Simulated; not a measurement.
# linear Ge chain: one bond drawn out

Aim: how does the conductance of a linear Ge chain fall as one bond is opened?

Main program and level: unnamed code; DFT PBEsol, plane waves, PAW; relaxation of a chain's period, in the first sound run; inputs show where later runs differ.

## Step 1: Starting point

The cell holds 1 atom: 1 Ge. Its edges and angles: a = 7.500 Å, b = 7.500 Å, c = 2.232 Å, α = 90.0°, β = 90.0°, γ = 90.0°. Vacuum lies along a and b. The structure's axis is c.

## Step 2: Relaxation of atoms and period

Band widths follow the bond lengths, so the chain is relaxed first. The atoms and the third cell vector are free; the box across stays fixed as vacuum. Moments are seeded so that a magnetic state can form if it lies lower. A Fermi-Dirac smearing is set since the result may be a metal. The pressure printed is a third of the stress's trace over the whole box, vacuum included; only the stress along the axis is relaxed.

The input, input.yaml:

```yaml
crystal:
  lattice:
    - [7.5, 0.0, 0.0]
    - [0.0, 7.5, 0.0]
    - [0.0, 0.0, 2.232]
  atoms:
    - { symbol: Ge, position: [0.5, 0.5, 0.0], spin: 0.3 }
magnetization:
  spin_polarized: true
kpoints:
  mp_grid: { grid: [1, 1, 36] }
scf:
  occupations: { method: fermi_dirac, width: 0.05 }
hamiltonian:
  xc: pbesol
relax:
  cell: { fix: [a, b, alpha, beta, gamma] }
  max_steps: 60
```

Launch:

```
> dft run input.yaml --threads 4 --pin off --max-ram 8192MiB --backend cpu --events-out ev --progress --plain --runs-dir out
```

Numbers of over 12 decimals in the logs are rounded to 6 here.

Log:

```text
Engine: dft, aarch64-unknown-linux-gnu
Pseudopotentials: kind: paw
Pseudopotential: Ge, paw, valence charge 14, recommended cutoff 420 eV (normal), Ge.paw
Functional definition: PBEsol
  exchange = pbesol_x
  correlation = pbesol_c
Crystal: 1 atoms, lattice volume = 125.550 Å³
Basis set: ecut = 420 eV, 2463 PW (Γ), exchange–correlation on 108×108×30 points (8 copies of the dense FFT grid, shifted against one another)
Bands: 12, of which v1, the nominal top of the filled ones, is band 7 counted from 1 (6 counted from 0)
Symmetry: 16 space group operations
Space group: P4/mmm (ITA 123), of the structure as read, at distance tolerance 5.0e-5 Å
Magnetic group: BNS 123.339 (UNI 999), of the structure as read, at distance tolerance 5.0e-5 Å
k-points: 19 of 36
Non-local potential: Ge, projectors of the file, l = 0: 2, l = 1: 2, l = 2: 3, l = 3: 1
PAW form: soft (Blöchl's): semilocal exchange-correlation on the pseudo side does not see the compensation charge
PAW frozen core: Ge, regenerated for the run's functional, and the local potential with it (the file was generated under x = pbe(κ = 0.804, μ = 0.219515), c = pbe(β = 0.066725))
PAW one-centre angular grid: Ge, 590 points (default); XC on 64 Gauss nodes
Initial density: superposition of atomic densities (neutral atoms: chi_scale 0, normalization atom)
Starting moments: Σ|m| = 0.3 μB on 1 of 1 site
Initial wavefunctions: pseudopotential atomic-orbital guess
Functional: x = pbesol(κ = 0.804, μ = 0.123457), c = pbesol(β = 0.046)
iter 1 solved again at ethr=1.76e-3 eV; its pass at ethr=3.10e-3 eV (dr2=2.47e-1 eV) is discarded
SCF iter   1: F=—  HF=-4251.783298 eV  |F-HF|=—  |Δ(HF+E_count)|=         —  Δρ=1.36e-2 (↑1.36e-2 ↓1.35e-2)  dr2=2.51e-1  dr2_m=1.74e-1  M=0.037 μB ∫|m|=0.037 μB  β_m=0.30  ethr=1.76e-3  ⟨swp⟩=1.0  Hψ=3553  notcnv=0
preconditioner: auto → Resta (q_TF=auto, 1.893 Å⁻¹)  ε∞=1.4  [insulator: Δε(μ)=0.274 eV  Ē_g=10.675 eV  σ=0.050 eV  W_gap=0.63  n_scr=20 (ndim 8)  ℏωp=6.6 eV  f_vac=0.652  D(μ)=0.83/eV (n_scr^D=4)  ε∞_Penn≈1.4  vacuum switching on, ρ_ref=8.3e-3 e/Å³]
spin=Collinear: Resta preconditioning applied to the charge; magnetization (m = ρ↑ − ρ↓) channel mixes plain (no charge-response kernel on spin).
SCF iter   2: F=—  HF=-4251.731128 eV  |F-HF|=—  |Δ(HF+E_count)|=   5.22e-2  Δρ=9.42e-3 (↑9.41e-3 ↓9.42e-3)  dr2=9.70e-2  dr2_m=8.71e-2  M=0.035 μB ∫|m|=0.035 μB  β_m=0.30  ethr=1.76e-3  ⟨swp⟩=2.0  Hψ=590  notcnv=0
SCF iter   3: F=—  HF=-4251.702770 eV  |F-HF|=—  |Δ(HF+E_count)|=   2.84e-2  Δρ=6.40e-3 (↑5.99e-3 ↓6.40e-3)  dr2=2.26e-3  dr2_m=4.35e-2  M=0.027 μB ∫|m|=0.027 μB  β_m=0.30  ethr=6.93e-4  ⟨swp⟩=2.6  Hψ=773  notcnv=0
SCF iter   4: F=—  HF=-4251.704847 eV  |F-HF|=—  |Δ(HF+E_count)|=   2.08e-3  Δρ=4.50e-3 (↑4.21e-3 ↓4.50e-3)  dr2=6.25e-4  dr2_m=2.16e-2  M=0.022 μB ∫|m|=0.022 μB  β_m=0.30  ethr=1.61e-5  ⟨swp⟩=2.1  Hψ=708  notcnv=0  defer=2
SCF iter   5: F=—  HF=-4251.705984 eV  |F-HF|=—  |Δ(HF+E_count)|=   1.14e-3  Δρ=3.12e-3 (↑2.99e-3 ↓3.12e-3)  dr2=2.36e-5  dr2_m=1.07e-2  M=0.017 μB ∫|m|=0.018 μB  β_m=0.30  ethr=4.47e-6  ⟨swp⟩=2.7  Hψ=759  notcnv=0  defer=2
SCF iter   6: F=—  HF=-4251.706512 eV  |F-HF|=—  |Δ(HF+E_count)|=   5.28e-4  Δρ=2.17e-3 (↑2.17e-3 ↓2.14e-3)  dr2=1.52e-6  dr2_m=5.35e-3  M=0.014 μB ∫|m|=0.014 μB  β_m=0.30  ethr=1.69e-7  ⟨swp⟩=2.0  Hψ=748  notcnv=0  defer=2
SCF iter   7: F=—  HF=-4251.706794 eV  |F-HF|=—  |Δ(HF+E_count)|=   2.82e-4  Δρ=1.53e-3 (↑1.53e-3 ↓1.52e-3)  dr2=4.59e-7  dr2_m=2.67e-3  M=0.011 μB ∫|m|=0.012 μB  β_m=0.30  ethr=1.08e-8  ⟨swp⟩=1.9  Hψ=626  notcnv=0  defer=2
Mixer restart at iter 7: flushing history
spin-set hold released at iteration 7 (site moments contracting): the magnetisation degrees of freedom join the quasi-Newton model from the next iteration; the mixer history was flushed
SCF iter   8: F=—  HF=-4251.706947 eV  |F-HF|=—  |Δ(HF+E_count)|=   1.53e-4  Δρ=1.07e-3 (↑1.07e-3 ↓1.07e-3)  dr2=2.61e-7  dr2_m=1.33e-3  M=0.009 μB ∫|m|=0.010 μB  β_m=0.65  ethr=3.28e-9  ⟨swp⟩=2.1  Hψ=724  notcnv=0  defer=2
SCF iter   9: F=—  HF=-4251.707140 eV  |F-HF|=—  |Δ(HF+E_count)|=   1.93e-4  Δρ=5.46e-5 (↑5.31e-5 ↓5.46e-5)  dr2=7.83e-8  dr2_m=3.32e-6  M=0.002 μB ∫|m|=0.003 μB  β_m=0.82  ethr=1.87e-9  ⟨swp⟩=3.0  Hψ=796  notcnv=0  defer=2
SCF iter  10: F=—  HF=-4251.707145 eV  |F-HF|=—  |Δ(HF+E_count)|=   5.01e-6  Δρ=2.67e-5 (↑2.67e-5 ↓2.51e-5)  dr2=6.33e-8  dr2_m=7.54e-7  M=0.001 μB ∫|m|=0.001 μB  β_m=0.91  ethr=5.59e-10  ⟨swp⟩=4.6  Hψ=1399  notcnv=0
SCF iter  11: F=—  HF=-4251.707146 eV  |F-HF|=—  |Δ(HF+E_count)|=   1.71e-6  Δρ=1.09e-5 (↑9.22e-6 ↓1.09e-5)  dr2=2.27e-7  dr2_m=4.69e-8  M=0.000 μB ∫|m|=0.000 μB  β_m=0.73  ethr=4.52e-10  ⟨swp⟩=4.5  Hψ=1441  notcnv=0
SCF iter  12: F=—  HF=-4251.707146 eV  |F-HF|=—  |Δ(HF+E_count)|=   2.34e-7  Δρ=1.88e-6 (↑1.88e-6 ↓1.86e-6)  dr2=1.32e-10  dr2_m=3.98e-9  M=0.000 μB ∫|m|=0.000 μB  β_m=0.86  ethr=4.52e-10  ⟨swp⟩=2.3  Hψ=1614  notcnv=0
SCF iter  13: F=-4251.707146 eV  HF=-4251.707146 eV  |F-HF|=0.00e0  |Δ(HF+E_count)|=   9.30e-9  Δρ=6.43e-8 (↑1.57e-8 ↓6.43e-8)  dr2=8.69e-12  dr2_m=1.04e-12  M=-0.000 μB ∫|m|=0.000 μB  ethr=1.00e-12  ⟨swp⟩=3.1  Hψ=1056  notcnv=0
WARN: the starting moments were not kept: the SCF closed with an absolute magnetisation of 7.4e-7 μB, where they sum to 0.3 μB in size (1 site). That is at most 0.1 of that sum. Measured as dr2_m measures the in/out step, that magnetisation stands 1.1e-13 eV from none, at or under the dr2_threshold of 1.0e-7 eV: it is no larger than a step whose dr2_m would equal this threshold. The system may hold no moment; this SC [...]
SCF 1 converged in 13 iterations: F = -4251.707146 eV  dr2 = 8.69e-12
  greatest PAW one-centre occupation: 0.998 electrons in one spin orbital (limit 2), on the Ge atom at site 0 (counted from 0), in its partial waves of l = 2
relax step   1: F+E_penalty+E_count = -4251.70714627 eV  Δ(F+E_penalty+E_count) = +0.000e0 eV  max|allowed force component| = 0.000e0 eV/Å  Δτ_max = 0.0000 Å  P = +1.064 GPa  Ω = 125.550 Å³  fix = [a, b, alpha, beta, gamma]  reactions: a +0.163, b +0.163 GPa  (13 SCF iters, dr2 threshold 1.00e-7 eV, accepted)
Crystal: 1 atoms, lattice volume = 128.210 Å³
Basis set: ecut = 420 eV, 2511 PW (Γ), exchange–correlation on 108×108×30 points (8 copies of the dense FFT grid, shifted against one another)
Initial density: handed on by an earlier stage of this run
Starting moments: Σ|m| = 0.3 μB on 1 of 1 site; this step starts from the density that it was given
Initial wavefunctions: those handed on with the density
[...]
Basis set: ecut = 420 eV, 2527 PW (Γ), exchange–correlation on 108×108×32 points (8 copies of the dense FFT grid, shifted against one another)
Initial wavefunctions: pseudopotential atomic-orbital guess (no wavefunctions were taken with the density)
iter 1 solved again at ethr=9.84e-7 eV; its pass at ethr=3.10e-3 eV (dr2=1.38e-4 eV) is discarded
SCF iter   1: F=—  HF=-4251.748006 eV  |F-HF|=—  |Δ(HF+E_count)|=         —  Δρ=2.99e-4 (↑2.99e-4 ↓2.99e-4)  dr2=1.85e-5  dr2_m=3.07e-12  M=0.000 μB ∫|m|=0.000 μB  β_m=0.30  ethr=9.84e-7  ⟨swp⟩=2.8  Hψ=3854  notcnv=0
preconditioner: auto → Resta (q_TF=auto, 1.879 Å⁻¹)  ε∞=1.4  [insulator: Δε(μ)=0.326 eV  Ē_g=9.844 eV  σ=0.050 eV  W_gap=0.74  n_scr=20 (ndim 8)  ℏωp=6.5 eV  f_vac=0.680  D(μ)=0.87/eV (n_scr^D=4)  ε∞_Penn≈1.4  vacuum switching on, ρ_ref=7.0e-3 e/Å³]
spin=Collinear: Resta preconditioning applied to the charge; magnetization (m = ρ↑ − ρ↓) channel mixes plain (no charge-response kernel on spin).
SCF iter   2: F=—  HF=-4251.753806 eV  |F-HF|=—  |Δ(HF+E_count)|=   5.80e-3  Δρ=2.09e-4 (↑2.09e-4 ↓2.09e-4)  dr2=5.59e-6  dr2_m=2.16e-12  M=0.000 μB ∫|m|=0.000 μB  β_m=0.46  ethr=1.32e-7  ⟨swp⟩=2.1  Hψ=718  notcnv=0
SCF iter   3: F=—  HF=-4251.762545 eV  |F-HF|=—  |Δ(HF+E_count)|=   8.74e-3  Δρ=7.34e-5 (↑7.34e-5 ↓7.34e-5)  dr2=1.61e-6  dr2_m=8.29e-13  M=0.000 μB ∫|m|=0.000 μB  β_m=0.73  ethr=3.99e-8  ⟨swp⟩=2.5  Hψ=756  notcnv=0
SCF iter   4: F=—  HF=-4251.764899 eV  |F-HF|=—  |Δ(HF+E_count)|=   2.35e-3  Δρ=1.63e-5 (↑1.63e-5 ↓1.63e-5)  dr2=1.96e-7  dr2_m=1.89e-13  M=0.000 μB ∫|m|=0.000 μB  β_m=0.70  ethr=1.15e-8  ⟨swp⟩=3.2  Hψ=948  notcnv=0
SCF iter   5: F=—  HF=-4251.764996 eV  |F-HF|=—  |Δ(HF+E_count)|=   9.70e-5  Δρ=2.74e-6 (↑2.74e-6 ↓2.74e-6)  dr2=7.15e-9  dr2_m=4.86e-14  M=0.000 μB ∫|m|=0.000 μB  β_m=0.64  ethr=1.40e-9  ⟨swp⟩=2.1  Hψ=733  notcnv=0
SCF iter   6: F=—  HF=-4251.764998 eV  |F-HF|=—  |Δ(HF+E_count)|=   1.57e-6  Δρ=5.16e-7 (↑5.16e-7 ↓5.16e-7)  dr2=1.42e-9  dr2_m=2.22e-14  M=0.000 μB ∫|m|=0.000 μB  β_m=0.82  ethr=5.11e-11  ⟨swp⟩=2.1  Hψ=736  notcnv=0
SCF iter   7: F=—  HF=-4251.764998 eV  |F-HF|=—  |Δ(HF+E_count)|=   4.68e-8  Δρ=4.81e-8 (↑4.69e-8 ↓4.81e-8)  dr2=1.76e-11  dr2_m=2.74e-15  M=0.000 μB ∫|m|=0.000 μB  β_m=0.86  ethr=1.02e-11  ⟨swp⟩=2.0  Hψ=540  notcnv=0
SCF iter   8: F=—  HF=-4251.765241 eV  |F-HF|=—  |Δ(HF+E_count)|=   2.44e-4  Δρ=8.59e-7 (↑8.59e-7 ↓8.58e-7)  dr2=8.58e-9  dr2_m=5.36e-16  M=0.000 μB ∫|m|=0.000 μB  β_m=0.86  ethr=1.00e-12  ⟨swp⟩=8.9  Hψ=2191  notcnv=0
SCF iter   9: F=—  HF=-4251.765241 eV  |F-HF|=—  |Δ(HF+E_count)|=  1.45e-10  Δρ=8.58e-7 (↑8.58e-7 ↓8.57e-7)  dr2=8.56e-9  dr2_m=5.21e-16  M=0.000 μB ∫|m|=0.000 μB  β_m=0.65  ethr=1.00e-12  ⟨swp⟩=2.0  Hψ=570  notcnv=0
SCF iter  10: F=—  HF=-4251.765241 eV  |F-HF|=—  |Δ(HF+E_count)|=   1.20e-8  Δρ=7.44e-7 (↑7.44e-7 ↓7.44e-7)  dr2=6.55e-9  dr2_m=3.24e-16  M=0.000 μB ∫|m|=0.000 μB  β_m=0.46  ethr=1.00e-12  ⟨swp⟩=2.0  Hψ=538  notcnv=0
SCF iter  11: F=—  HF=-4251.765241 eV  |F-HF|=—  |Δ(HF+E_count)|=   1.52e-8  Δρ=5.61e-7 (↑5.61e-7 ↓5.60e-7)  dr2=3.78e-9  dr2_m=4.45e-16  M=0.000 μB ∫|m|=0.000 μB  β_m=0.40  ethr=1.00e-12  ⟨swp⟩=2.0  Hψ=540  notcnv=0
SCF iter  12: F=—  HF=-4251.765241 eV  |F-HF|=—  |Δ(HF+E_count)|=   6.77e-9  Δρ=4.20e-7 (↑4.20e-7 ↓4.19e-7)  dr2=2.12e-9  dr2_m=7.09e-16  M=0.000 μB ∫|m|=0.000 μB  β_m=0.70  ethr=1.00e-12  ⟨swp⟩=2.0  Hψ=540  notcnv=0
SCF iter  13: F=—  HF=-4251.765241 eV  |F-HF|=—  |Δ(HF+E_count)|=   1.01e-8  Δρ=5.99e-7 (↑5.99e-7 ↓5.99e-7)  dr2=4.21e-9  dr2_m=7.17e-16  M=0.000 μB ∫|m|=0.000 μB  β_m=0.77  ethr=1.00e-12  ⟨swp⟩=2.0  Hψ=540  notcnv=0
SCF iter  14: F=—  HF=-4251.765241 eV  |F-HF|=—  |Δ(HF+E_count)|=   2.12e-9  Δρ=5.76e-7 (↑5.76e-7 ↓5.75e-7)  dr2=3.95e-9  dr2_m=2.22e-16  M=0.000 μB ∫|m|=0.000 μB  β_m=0.73  ethr=1.00e-12  ⟨swp⟩=1.4  Hψ=488  notcnv=0
SCF iter  15: F=—  HF=-4251.765241 eV  |F-HF|=—  |Δ(HF+E_count)|=   1.55e-8  Δρ=2.91e-7 (↑2.91e-7 ↓2.91e-7)  dr2=1.02e-9  dr2_m=6.15e-17  M=0.000 μB ∫|m|=0.000 μB  β_m=0.86  ethr=1.00e-12  ⟨swp⟩=3.1  Hψ=744  notcnv=0
SCF iter  16: F=-4251.765241 eV  HF=-4251.765241 eV  |F-HF|=3.64e-12  |Δ(HF+E_count)|=   5.24e-9  Δρ=5.15e-9 (↑5.15e-9 ↓5.13e-9)  dr2=6.00e-14  dr2_m=3.31e-18  M=-0.000 μB ∫|m|=0.000 μB  ethr=1.00e-12  ⟨swp⟩=3.6  Hψ=1996  notcnv=0
the starting moments were not kept: the SCF closed with an absolute magnetisation of 5.1e-9 μB, where they sum to 0.3 μB in size (1 site). That is at most 0.1 of that sum. Measured as dr2_m measures the in/out step, that magnetisation stands 2.3e-18 eV from none, at or under the dr2_threshold of 1.0e-11 eV: it is no larger than a step whose dr2_m would equal this threshold.
SCF 6 converged in 16 iterations: F = -4251.765241 eV  dr2 = 6.00e-14
relax step   6: F+E_penalty+E_count = -4251.76524146 eV  Δ(F+E_penalty+E_count) = -2.045e-4 eV  max|allowed force component| = 0.000e0 eV/Å  Δτ_max = 0.0000 Å  P = +0.119 GPa  Ω = 131.165 Å³  fix = [a, b, alpha, beta, gamma]  reactions: a +0.166, b +0.166 GPa  stress off target by 2.56e-2 GPa on what of the cell is left free  SCF on the basis re-selected at this cell (its energy is not comparable with the rows above)  (16 SCF iters)
basis re-selected at this cell: Δ(F+E_penalty+E_count) = -2.045e-4 eV, ΔP = +0.002 GPa vs the last step (what re-selecting the basis moved, of the pressure what is left beyond the Pulay correction that the steps carried, after the strain that the cell walked since its last selection, with what the two solves' SCF thresholds leave and, on support functions, any second-order correction that the steps lacked; it is no measure of the basis error at this ecutwfc). The dense FFT grid was sized anew with the basis: this SCF ran on 54×54×16 points, the steps before it on 54×54×15, so part of this shift can come from that change (see relax.cell in the input reference). [rest of the remark cut]
SCF converged after 16 iterations
Magnetization: -0.0000 μB (7.0000 up, 7.0000 down)
Absolute magnetization: 0.0000 μB (∫|ρ↑−ρ↓|, with the PAW one-centre terms)
Spin contamination: 0.0000 ħ² per cell (⟨S²⟩ above its minimum at these occupations)
Per-site moments (μB) at R_I (Å): [(-1.0641410491623954e-9, 0.961878)]
Free energy (F): -4251.765241 eV
Harris-Foulkes:  -4251.765241 eV  (|F-HF|=3.64e-12)
Internal energy: -4251.758529 eV  (E = F + TS)
E sigma→0 (E₀):  -4251.761885 eV
Entropy (-TS):   -0.006713 eV (-6.713 meV/atom)
Fermi energy:    -2.692200 eV
--- Per-component energies (eV) ---
  E_band       = -298.333570
  E_kinetic    = 109.445219
  E_local      = -4380.080535  (includes V_loc(G=0)·N_el)
  E_nonlocal   = 417.260298
  E_hartree    = 1962.397890
  E_xc         = -73.268876
  E_vxc        = -62.284977  (∫ρ·V_xc dr)
  E_paw        = -1975.902428  (= ΣΔE_a)
  E_vpaw       = -307.469658  (= ΣTr[D̂ρ^β])
  E_aug_tail   = 0.000290  (compensation charges beyond the density's cutoff)
  E_ewald      = -312.528322
  E_core_change = 0.917936  (= ΣΔE_core)
  E_smearing   = -0.006713  (= −TS)
  E_closure    = -0.000000  (closes the sum)
  Σ components = -4251.765241   (vs F -4251.765241, Δ=0.00e0)
--- Forces (eV/Å), atoms counted from 1 ---
  atom   1  Ge     0.00000000     0.00000000     0.00000000
  max |Σ_I F_I| component: 1.14e-28 eV/Å
--- Stress (GPa, compression-positive) ---
        0.165766       0.000000       0.000000
        0.000000       0.165766       0.000000
        0.000000       0.000000       0.025583
  P = ⅓ Tr σ = 0.1190 GPa (1.190 kbar)
--- Relaxed structure (5 steps of the walk, 5 accepted, 1 SCFs on fresh bases) ---
  F+E_penalty+E_count = -4251.76524146 eV   max|allowed force component| = 0.000e0 eV/Å   (the final SCF, on the basis selected at the relaxed cell)
  cell:  # Å, volume = 131.1652 Å³
    - [7.5, 0.0, 0.0]
    - [0.0, 7.5, 0.0]
    - [0.0, 0.0, 2.331825]
  atoms:
    - { symbol: Ge, position: [0.5, 0.5, 0.0] }
```

Run time: 9 s. Hardware: 4 threads of Arm Neoverse V1, shared host; peak memory 0.39 GiB.

Step by step:

| step | energy less that of the first step (eV) | largest force component (eV/Å) | pressure (GPa) | volume (Å³) |
| --- | --- | --- | --- | --- |
| 1 | 0.0000 | 0.0000 | 1.06 | 125.55 |
| 2 | -0.0403 | 0.0000 | 0.75 | 128.21 |
| 3 | -0.0479 | 0.0000 | -0.29 | 133.63 |
| 4 | -0.0577 | 0.0000 | 0.04 | 131.54 |
| 5 | -0.0579 | 0.0000 | 0.12 | 131.17 |
| 6* | -0.0581 | 0.0000 | 0.12 | 131.17 |

Relaxation steps marked * repeat the geometry before them on a plane-wave basis chosen anew for their cell, so energy and pressure can jump there.

| cell as run | before | after | change |
| --- | --- | --- | --- |
| c (Å) | 2.232 | 2.332 | +4.5 % |

Final coordinates:

```
Ge
1.0
     7.50000    0.00000    0.00000
     0.00000    7.50000    0.00000
     0.00000    0.00000    2.33182
Ge
1
Direct
  0.50000 0.50000 0.00000
```

Numbers from this step:

```yaml
energy_at_zero_smearing: -4251.7619 eV
cell_length_along_the_wire: 2.332 Å
```

The cell's length comes to 2.332 Å with no moment.

(Part 1 of 4 ends here.)

[Logs are printed without paths, hosts, clocks, repeated set-up lines and the standing remarks that a program may print on its own settings, such as how far it seeks lower states.]

[Hosts, paths, dates, database ids (printed as entryN), source tags and the programs' standing remarks are cut or masked in the printed files.]
